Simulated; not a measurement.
## 3-layer tetragonal SnO (AA) in a perpendicular field

Wanted: the out-of-plane response of the 3-layer tetragonal SnO (AA). A positive field points along +c.

Method: plane-wave DFT, PBE-D3(BJ), built-in PAW, in the first sound run; inputs show where later runs differ.

### Step 1. The structure

The cell holds 12 atoms: 6 Sn and 6 O. Cell: a = 3.850 Å, b = 3.850 Å, c = 51.443 Å, α = 90.0°, β = 90.0°, γ = 90.0°. Regions: layer 1: tetragonal SnO, 4 atoms (2 Sn and 2 O); layer 2: tetragonal SnO, 4 atoms (2 Sn and 2 O); layer 3: tetragonal SnO, 4 atoms (2 Sn and 2 O). Vacuum lies along c.

### Step 2. Relaxation

The starting cell is a guess, so the in-plane lattice and the atoms are relaxed first, with the slab cut off from its images along the normal.

The input, input.yaml:

```yaml
crystal:
  lattice:
    - [3.85, 0.0, 0.0]
    - [0.0, 3.85, 0.0]
    - [0.0, 0.0, 51.4426406866]
  atoms:
    - { symbol: Sn, position: [0.5, 0.0, 0.400446006] }
    - { symbol: O, position: [0.0, 0.0, 0.4141915441] }
    - { symbol: O, position: [0.5, 0.5, 0.4141915441] }
    - { symbol: Sn, position: [0.0, 0.5, 0.4279370823] }
    - { symbol: Sn, position: [0.5, 0.0, 0.4862544618] }
    - { symbol: O, position: [0.0, 0.0, 0.5] }
    - { symbol: O, position: [0.5, 0.5, 0.5] }
    - { symbol: Sn, position: [0.0, 0.5, 0.5137455382] }
    - { symbol: Sn, position: [0.5, 0.0, 0.5720629177] }
    - { symbol: O, position: [0.0, 0.0, 0.5858084559] }
    - { symbol: O, position: [0.5, 0.5, 0.5858084559] }
    - { symbol: Sn, position: [0.0, 0.5, 0.599553994] }
  periodic: [true, true, false]
kpoints:
  mp_grid: { grid: [8, 8, 1] }
hamiltonian:
  xc: pbe
  dispersion: d3bj
scf:
  occupations: { method: fermi_dirac, width: 0.05 }
  convergence: { dr2_threshold: 1.0e-09 }
relax:
  f_tol: 0.004
  max_steps: 90
  cell: {}
output:
  write_potential: true
  write_density: true
  volumetric_format: npy
```

Launch:

```sh
dft run input.yaml --threads 4 --pin off --max-ram 12288MiB --backend cpu --events-out ev --progress --plain --runs-dir out
```

Numbers of over 12 decimals in the logs are rounded to 6 here.

What it wrote:

```text
Warning: relax.cell: scf.convergence.dr2_threshold = 1e-9 eV is looser than the 2.9285113632e-10 eV advised for a relaxation that steers and ends on the stress (1e-10 eV for each atom of the cell: 12, times the square of relax.cell.stress_2d_tol = 0.05 N/m over 20.2 Å (the atoms' height at the walk's start and 5 Å past either face), 2.470e-2 GPa, over a crystal's default 0.05). What an SCF threshold leaves in a stress goes as its square root, and in the free energy as the threshold itself, and one threshold admits the most on a small cell: [figures from the program's tests cut] Set scf.convergence.dr2_threshold to 2.9285113632e-10 eV or tighter. [rest of the remark cut]
Engine: dft, aarch64-unknown-linux-gnu
Pseudopotentials: kind: paw
Pseudopotential: Sn, paw, valence charge 14, recommended cutoff 420 eV (normal), Sn.paw
Pseudopotential: O, paw, valence charge 6, recommended cutoff 420 eV (normal), O.paw
Functional definition: PBE
  parameter kappa = 0.804
  parameter beta = 0.066725
  exchange = pbe_x(kappa = kappa, mu = beta*pi^2/3)
  correlation = pbe_c(beta = beta)
Crystal: 12 atoms, lattice volume = 762.509 Å³
Basis set: ecut = 420 eV, 15003 PW (Γ), exchange–correlation on 54×54×720 points (8 copies of the dense FFT grid, shifted against one another)
Bands: 72, of which v1, the nominal top of the filled ones, is band 60 counted from 1 (59 counted from 0)
Symmetry: 16 space group operations
Space group: P4/nmm (ITA 129), of the structure as read, at distance tolerance 9.1e-5 Å
k-points: 15 of 64
Non-local potential: Sn, projectors of the file, l = 0: 2, l = 1: 2, l = 2: 2, l = 3: 2
Non-local potential: O, projectors of the file, l = 0: 2, l = 1: 2, l = 2: 1
PAW form: soft (Blöchl's): semilocal exchange-correlation on the pseudo side does not see the compensation charge
PAW one-centre angular grid: Sn, 590 points (default); XC on 64 Gauss nodes
PAW one-centre angular grid: O, 110 points (default); XC on 64 Gauss nodes
Initial density: superposition of atomic densities (neutral atoms: chi_scale 0, normalization atom), corrected by the library's trained network
Initial wavefunctions: pseudopotential atomic-orbital guess
Functional: x = pbe(κ = 0.804, μ = 0.219515), c = pbe(β = 0.066725)
SCF iter   1: F=—  HF=-39541.787260 eV  |F-HF|=—  |Δ(HF+E_count)|=         —  Δρ=4.30e-3  dr2=1.89e-1  ethr=1.77e-3  ⟨swp⟩=13.5  Hψ=6842  notcnv=0  defer=20
preconditioner: auto → LDOS  [insulator: Δε(μ)=0.315 eV  Ē_g=18.954 eV  σ=0.050 eV  W_gap=0.81  n_scr=108 (ndim 8)  ℏωp=14.7 eV  f_vac=0.724  D(μ)=0.59/eV (n_scr^D=6)  ε∞_Penn≈1.6  β→1.0]
SCF iter   2: F=—  HF=-39541.902671 eV  |F-HF|=—  |Δ(HF+E_count)|=   1.15e-1  Δρ=5.41e-3  dr2=5.27e-1  ethr=1.58e-4  ⟨swp⟩=5.3  Hψ=3264  notcnv=0  defer=80
SCF iter   3: F=—  HF=-39541.786313 eV  |F-HF|=—  |Δ(HF+E_count)|=   1.16e-1  Δρ=1.54e-3  dr2=3.58e-2  ethr=1.58e-4  ⟨swp⟩=4.5  Hψ=2615  notcnv=0  defer=80
SCF iter   4: F=—  HF=-39541.777997 eV  |F-HF|=—  |Δ(HF+E_count)|=   8.32e-3  Δρ=3.99e-4  dr2=2.21e-3  ethr=2.99e-5  ⟨swp⟩=3.3  Hψ=2543  notcnv=0  defer=76
SCF iter   5: F=—  HF=-39541.777419 eV  |F-HF|=—  |Δ(HF+E_count)|=   5.77e-4  Δρ=5.34e-5  dr2=4.27e-5  ethr=1.84e-6  ⟨swp⟩=3.7  Hψ=2806  notcnv=0  defer=76
SCF iter   6: F=—  HF=-39541.777307 eV  |F-HF|=—  |Δ(HF+E_count)|=   1.13e-4  Δρ=2.29e-5  dr2=5.09e-6  ethr=3.56e-8  ⟨swp⟩=3.7  Hψ=2483  notcnv=0  defer=76
SCF iter   7: F=—  HF=-39541.776925 eV  |F-HF|=—  |Δ(HF+E_count)|=   3.81e-4  Δρ=7.38e-6  dr2=4.12e-7  ethr=4.24e-9  ⟨swp⟩=3.5  Hψ=2449  notcnv=0  defer=76
SCF iter   8: F=—  HF=-39541.776926 eV  |F-HF|=—  |Δ(HF+E_count)|=   3.00e-7  Δρ=1.66e-6  dr2=1.74e-8  ethr=3.44e-10  ⟨swp⟩=3.1  Hψ=2211  notcnv=0  defer=76
SCF iter   9: F=-39541.776926 eV  HF=-39541.776926 eV  |F-HF|=4.23e-9  |Δ(HF+E_count)|=   1.19e-7  Δρ=4.07e-7  dr2=9.20e-10  ethr=1.00e-12  ⟨swp⟩=12.4  Hψ=11141  notcnv=0
SCF 1 converged in 9 iterations: F = -39541.776926 eV  dr2 = 9.20e-10
  greatest PAW one-centre occupation: 0.996 electrons in one spin orbital (limit 2), on the Sn atom at site 11 (counted from 0), in its partial waves of l = 2
relax step   1: F+E_penalty+E_count = -39541.77692590 eV  Δ(F+E_penalty+E_count) = +0.000e0 eV  max|allowed force component| = 7.662e0 eV/Å  Δτ_max = 0.0000 Å  P = +64.315 N/m  Ω = 762.509 Å³  fix = [c, alpha, beta]  reactions: c +0.000 N/m  (9 SCF iters, accepted)
Crystal: 12 atoms, lattice volume = 784.913 Å³
Basis set: ecut = 420 eV, 15467 PW (Γ), exchange–correlation on 54×54×720 points (8 copies of the dense FFT grid, shifted against one another)
Initial density: handed on by an earlier stage of this run
Initial wavefunctions: those handed on with the density
iter 1 solved again at ethr=3.23e-4 eV; its pass at ethr=3.10e-3 eV (dr2=3.88e-1 eV) is discarded
SCF iter   1: F=—  HF=-39549.427180 eV  |F-HF|=—  |Δ(HF+E_count)|=         —  Δρ=8.76e-3  dr2=3.93e-1  ethr=3.23e-4  ⟨swp⟩=4.2  Hψ=7884  notcnv=0
preconditioner: auto → Resta (q_TF=auto, 1.995 Å⁻¹)  ε∞=1.6  [insulator: Δε(μ)=0.688 eV  Ē_g=18.417 eV  σ=0.050 eV  W_gap=1.00  n_scr=108 (ndim 8)  ℏωp=14.5 eV  f_vac=0.722  D(μ)=0.00/eV (n_scr^D=0)  ε∞_Penn≈1.6  vacuum switching on, ρ_ref=2.5e-2 e/Å³]
SCF iter   2: F=—  HF=-39549.341002 eV  |F-HF|=—  |Δ(HF+E_count)|=   8.62e-2  Δρ=3.74e-3  dr2=8.48e-2  ethr=3.23e-4  ⟨swp⟩=2.9  Hψ=1769  notcnv=0  defer=2
SCF iter   3: F=—  HF=-39549.342324 eV  |F-HF|=—  |Δ(HF+E_count)|=   1.32e-3  Δρ=2.48e-3  dr2=5.16e-2  ethr=7.07e-5  ⟨swp⟩=3.9  Hψ=2620  notcnv=0  defer=3
SCF iter   4: F=—  HF=-39549.333129 eV  |F-HF|=—  |Δ(HF+E_count)|=   9.20e-3  Δρ=6.29e-4  dr2=2.94e-3  ethr=4.30e-5  ⟨swp⟩=3.3  Hψ=2073  notcnv=0  defer=68
SCF iter   5: F=—  HF=-39549.333274 eV  |F-HF|=—  |Δ(HF+E_count)|=   1.45e-4  Δρ=3.98e-4  dr2=2.37e-3  ethr=2.45e-6  ⟨swp⟩=3.2  Hψ=2308  notcnv=0  defer=71
SCF iter   6: F=—  HF=-39549.332999 eV  |F-HF|=—  |Δ(HF+E_count)|=   2.75e-4  Δρ=1.04e-4  dr2=1.09e-4  ethr=1.97e-6  ⟨swp⟩=2.8  Hψ=1428  notcnv=0  defer=71
SCF iter   7: F=—  HF=-39549.333012 eV  |F-HF|=—  |Δ(HF+E_count)|=   1.31e-5  Δρ=3.46e-5  dr2=1.70e-5  ethr=9.04e-8  ⟨swp⟩=3.0  Hψ=2207  notcnv=0  defer=71
SCF iter   8: F=—  HF=-39549.332907 eV  |F-HF|=—  |Δ(HF+E_count)|=   1.05e-4  Δρ=1.62e-5  dr2=2.06e-6  ethr=1.42e-8  ⟨swp⟩=3.3  Hψ=2215  notcnv=0  defer=71
SCF iter   9: F=—  HF=-39549.332537 eV  |F-HF|=—  |Δ(HF+E_count)|=   3.70e-4  Δρ=3.63e-6  dr2=7.99e-8  ethr=1.71e-9  ⟨swp⟩=3.1  Hψ=2323  notcnv=0  defer=71
SCF iter  10: F=—  HF=-39549.332537 eV  |F-HF|=—  |Δ(HF+E_count)|=   6.01e-8  Δρ=1.16e-6  dr2=7.81e-9  ethr=6.66e-11  ⟨swp⟩=3.1  Hψ=2312  notcnv=0  defer=71
[...]
relax step   4: F+E_penalty+E_count = -39552.33257422 eV  Δ(F+E_penalty+E_count) = -2.455e-1 eV  max|allowed force component| = 2.112e-1 eV/Å  Δτ_max = 0.1941 Å  P = -0.859 N/m  Ω = 764.203 Å³  energy of the carried Pulay correction = -1.333e-3 eV  fix = [c, alpha, beta]  reactions: c +0.000 N/m  (11 SCF iters, accepted)
[...]
relax step   5: F+E_penalty+E_count = -39552.38653254 eV  Δ(F+E_penalty+E_count) = -5.396e-2 eV  max|allowed force component| = 8.528e-2 eV/Å  Δτ_max = 0.1947 Å  P = -1.322 N/m  Ω = 765.185 Å³  energy of the carried Pulay correction = -2.104e-3 eV  fix = [c, alpha, beta]  reactions: c +0.000 N/m  (11 SCF iters, accepted)
[...]
relax step   6: F+E_penalty+E_count = -39552.39915926 eV  Δ(F+E_penalty+E_count) = -1.263e-2 eV  max|allowed force component| = 5.506e-2 eV/Å  Δτ_max = 0.0569 Å  P = -0.895 N/m  Ω = 760.323 Å³  energy of the carried Pulay correction = +1.724e-3 eV  fix = [c, alpha, beta]  reactions: c +0.000 N/m  (10 SCF iters, accepted)
[...]
relax step   7: F+E_penalty+E_count = -39552.40558457 eV  Δ(F+E_penalty+E_count) = -6.425e-3 eV  max|allowed force component| = 3.076e-2 eV/Å  Δτ_max = 0.0139 Å  P = +0.160 N/m  Ω = 755.309 Å³  energy of the carried Pulay correction = +5.698e-3 eV  fix = [c, alpha, beta]  reactions: c +0.000 N/m  (10 SCF iters, accepted)
[...]
relax step   8: F+E_penalty+E_count = -39552.40543035 eV  Δ(F+E_penalty+E_count) = +1.542e-4 eV  max|allowed force component| = 4.920e-4 eV/Å  Δτ_max = 0.0060 Å  P = +0.000 N/m  Ω = 755.678 Å³  energy of the carried Pulay correction = +5.405e-3 eV  fix = [c, alpha, beta]  reactions: c +0.000 N/m  (9 SCF iters, accepted)
Initial wavefunctions: pseudopotential atomic-orbital guess (no wavefunctions were taken with the density)
iter 1 solved again at ethr=4.62e-7 eV; its pass at ethr=3.10e-3 eV (dr2=5.54e-4 eV) is discarded
SCF iter   1: F=—  HF=-39552.400692 eV  |F-HF|=—  |Δ(HF+E_count)|=         —  Δρ=3.19e-5  dr2=1.17e-6  ethr=4.62e-7  ⟨swp⟩=5.3  Hψ=9965  notcnv=0
preconditioner: auto → Resta (q_TF=auto, 2.008 Å⁻¹)  ε∞=1.7  [insulator: Δε(μ)=0.521 eV  Ē_g=17.809 eV  σ=0.050 eV  W_gap=0.99  n_scr=108 (ndim 8)  ℏωp=14.8 eV  f_vac=0.697  D(μ)=0.02/eV (n_scr^D=0)  ε∞_Penn≈1.7  vacuum switching on, ρ_ref=2.3e-2 e/Å³]
SCF iter   2: F=—  HF=-39552.400372 eV  |F-HF|=—  |Δ(HF+E_count)|=   3.19e-4  Δρ=1.61e-5  dr2=7.66e-7  ethr=9.73e-10  ⟨swp⟩=4.4  Hψ=3282  notcnv=0
SCF iter   3: F=—  HF=-39552.400373 eV  |F-HF|=—  |Δ(HF+E_count)|=   3.70e-7  Δρ=9.45e-6  dr2=2.20e-7  ethr=6.38e-10  ⟨swp⟩=2.5  Hψ=1574  notcnv=0
SCF iter   4: F=—  HF=-39552.400373 eV  |F-HF|=—  |Δ(HF+E_count)|=   1.23e-7  Δρ=7.96e-7  dr2=3.68e-9  ethr=1.83e-10  ⟨swp⟩=3.0  Hψ=1709  notcnv=0
SCF iter   5: F=-39552.400373 eV  HF=-39552.400373 eV  |F-HF|=8.73e-11  |Δ(HF+E_count)|=  8.15e-10  Δρ=4.53e-7  dr2=7.86e-10  ethr=1.00e-12  ⟨swp⟩=19.4  Hψ=9892  notcnv=0
SCF 9 converged in 5 iterations: F = -39552.400373 eV  dr2 = 7.86e-10
relax step   9: F+E_penalty+E_count = -39552.40037295 eV  Δ(F+E_penalty+E_count) = +5.057e-3 eV  max|allowed force component| = 8.915e-4 eV/Å  Δτ_max = 0.0000 Å  P = -0.048 N/m  Ω = 755.678 Å³  fix = [c, alpha, beta]  reactions: c +0.000 N/m  stress off target by 4.78e-2 N/m on what of the cell is left free  SCF on the basis re-selected at this cell (its energy is not comparable with the rows above)  (5 SCF iters)
basis re-selected at this cell: Δ(F+E_penalty+E_count) = +5.057e-3 eV, ΔP = -0.048 N/m vs the last step (what re-selecting the basis moved, of the pressure what is left beyond the Pulay correction that the steps carried, after the strain that the cell walked since its last selection, with what the two solves' SCF thresholds leave and, on support functions, any second-order correction that the steps lacked; it is no m [...]
WARN: The output density's exchange-correlation potential varies sharply where the density is thin. Do not read a vacuum level from v_tot or v_xc, or from such a field of the output density. On a cell that repeats whose density bears no net charge and no dipole along the vacuum's axis use v_es (v_loc + v_h of the components); under efield.dipole_correction with no amplitude use v_es + v_field, which holds any externa [...]
SCF converged after 5 iterations
Free energy (F): -39552.400373 eV
Harris-Foulkes:  -39552.400373 eV  (|F-HF|=8.73e-11)
Internal energy: -39552.399981 eV  (E = F + TS)
E sigma→0 (E₀):  -39552.400177 eV
Entropy (-TS):   -0.000392 eV (-0.033 meV/atom)
Fermi energy:    -4.012702 eV
--- Per-component energies (eV) ---
  E_band       = -2230.649397
  E_kinetic    = 2168.995111
  E_local      = -734082.333469  (includes V_loc(G=0)·N_el)
  E_nonlocal   = 95.780216
  E_hartree    = 366535.383862
  E_xc         = -2738.112828
  E_vxc        = -1140.553822  (∫ρ·V_xc dr)
  E_paw        = -25765.261679  (= ΣΔE_a)
  E_vpaw       = -2343.328536  (= ΣTr[D̂ρ^β])
  E_aug_tail   = 0.014377  (compensation charges beyond the density's cutoff)
  E_ewald      = 354235.519868
  E_disp       = -2.385440  (pairwise vdW)
  E_smearing   = -0.000392  (= −TS)
  E_closure    = 0.000000  (closes the sum)
  Σ components = -39552.400373   (vs F -39552.400373, Δ=0.00e0)
--- Forces (eV/Å), atoms counted from 1 ---
  atom   1  Sn     0.00000000     0.00000000    -0.00089150
  atom   2  O      0.00000000     0.00000000    -0.00048872
  atom   3  O      0.00000000     0.00000000    -0.00048872
  atom   4  Sn     0.00000000     0.00000000     0.00000314
  atom   5  Sn     0.00000000     0.00000000    -0.00073347
  atom   6  O      0.00000000     0.00000000     0.00000000
  atom   7  O      0.00000000     0.00000000     0.00000000
  atom   8  Sn     0.00000000     0.00000000     0.00073347
  atom   9  Sn     0.00000000     0.00000000    -0.00000314
  atom  10  O      0.00000000     0.00000000     0.00048872
  atom  11  O      0.00000000     0.00000000     0.00048872
  atom  12  Sn     0.00000000     0.00000000     0.00089150
  max |Σ_I F_I| component: 5.54e-17 eV/Å
--- 2D stress c σ (N/m, compression-positive) ---
       -0.047798       0.000000       0.000000
        0.000000      -0.047798       0.000000
        0.000000       0.000000       0.000000
  P = ½ c Tr σ = -0.0478 N/m
--- Band table (eV; the first three rows and the last of 15) ---
  k-point 0: bands = [... 56 lower, -7.1085, -5.8993, -4.9953, -4.3033, -2.3509, -2.3483, -2.2826, -2.0773, ... 8 higher]
  k-point 1: bands = [... 56 lower, -6.6831, -5.8426, -4.9066, -4.3031, -2.1919, -1.9902, -1.9510, -1.7680, ... 8 higher]
  k-point 2: bands = [... 56 lower, -6.2618, -5.7477, -5.0185, -4.7099, -2.4777, -1.8297, -1.3188, -1.3072, ... 8 higher]
  k-point 14: bands = [... 56 lower, -6.3155, -6.3155, -5.9341, -5.9341, -3.7825, -3.7825, -2.9062, -2.9062, ... 8 higher]
  the weakly bound empty levels are not read free of the cell's end (no_gap_told)
--- Relaxed structure (8 steps of the walk, 8 accepted, 1 SCFs on fresh bases) ---
  F+E_penalty+E_count = -39552.40037295 eV   max|allowed force component| = 8.915e-4 eV/Å   (the final SCF, on the basis selected at the relaxed cell)
  cell:  # Å, volume = 755.6776 Å³
    - [3.832716, 0, 0.0]
    - [0, 3.832716, 0.0]
    - [0.0, 0.0, 51.4426406866]
  atoms:
    - { symbol: Sn, position: [0.5, 0, 0.384185] }
    - { symbol: O, position: [0, 0, 0.406942] }
    - { symbol: O, position: [0.5, 0.5, 0.406942] }
    - { symbol: Sn, position: [0, 0.5, 0.429652] }
    - { symbol: Sn, position: [0.5, 0, 0.477450] }
    - { symbol: O, position: [0, 0, 0.5] }
    - { symbol: O, position: [0.5, 0.5, 0.5] }
    - { symbol: Sn, position: [0, 0.5, 0.522550] }
    - { symbol: Sn, position: [0.5, 0, 0.570348] }
    - { symbol: O, position: [0, 0, 0.593058] }
    - { symbol: O, position: [0.5, 0.5, 0.593058] }
    - { symbol: Sn, position: [0, 0.5, 0.615815] }
```

The job ended after 2.7 min (4 threads of Arm Neoverse V1, shared host; peak memory 1.9 GiB; 11 min of CPU time).

Step by step:

```tsv
step	energy less that of the first step (eV)	largest force component (eV/Å)	volume (Å³)
1	0.0000	7.6617	762.51
2	-7.5556	4.1125	784.91
3	-10.3101	1.0848	776.49
4	-10.5556	0.2112	764.20
5	-10.6096	0.0853	765.18
6	-10.6222	0.0551	760.32
7	-10.6287	0.0308	755.31
8	-10.6285	0.0005	755.68
9*	-10.6234	0.0009	755.68
```

Relaxation steps marked * repeat the geometry before them on a plane-wave basis chosen anew for their cell, so energy and pressure can jump there.

Forces are held to the 16 operations that the run works with; a distortion that breaks them can't arise in this run.

```tsv
cell as run	before	after	change
a (Å)	3.850	3.833	-0.4 %
b (Å)	3.850	3.833	-0.4 %
```

The atoms that moved most (Å, along periodic axes as changes of fractional coordinates times the final cell, across vacuum about the mean position):

```tsv
atom	dx	dy	dz	length
Sn12	0.000	0.000	0.837	0.837
Sn1	0.000	0.000	-0.837	0.837
Sn8	0.000	0.000	0.453	0.453
Sn5	0.000	0.000	-0.453	0.453
O3	0.000	0.000	-0.373	0.373
O2	0.000	0.000	-0.373	0.373
O10	0.000	0.000	0.373	0.373
O11	0.000	0.000	0.373	0.373
```

Numbers from this step:

```yaml
energy_at_zero_smearing: -39552.4002 eV
```

The lattice constant a goes from 3.850 to 3.833 Å.

(Continued in part 2 of 4.)

[Logs are printed without paths, hosts, clocks, repeated set-up lines and the standing remarks that a program may print on its own settings, such as how far it seeks lower states.]

[Hosts, paths, dates, database ids (printed as entryN), source tags and the programs' standing remarks are cut or masked in the printed files.]

[Maps of the electrostatic potential energy from the program leave out the sawtooth potential of an applied field or a dipole correction, so their vacuum need not be flat; planar profiles and work functions include it.]
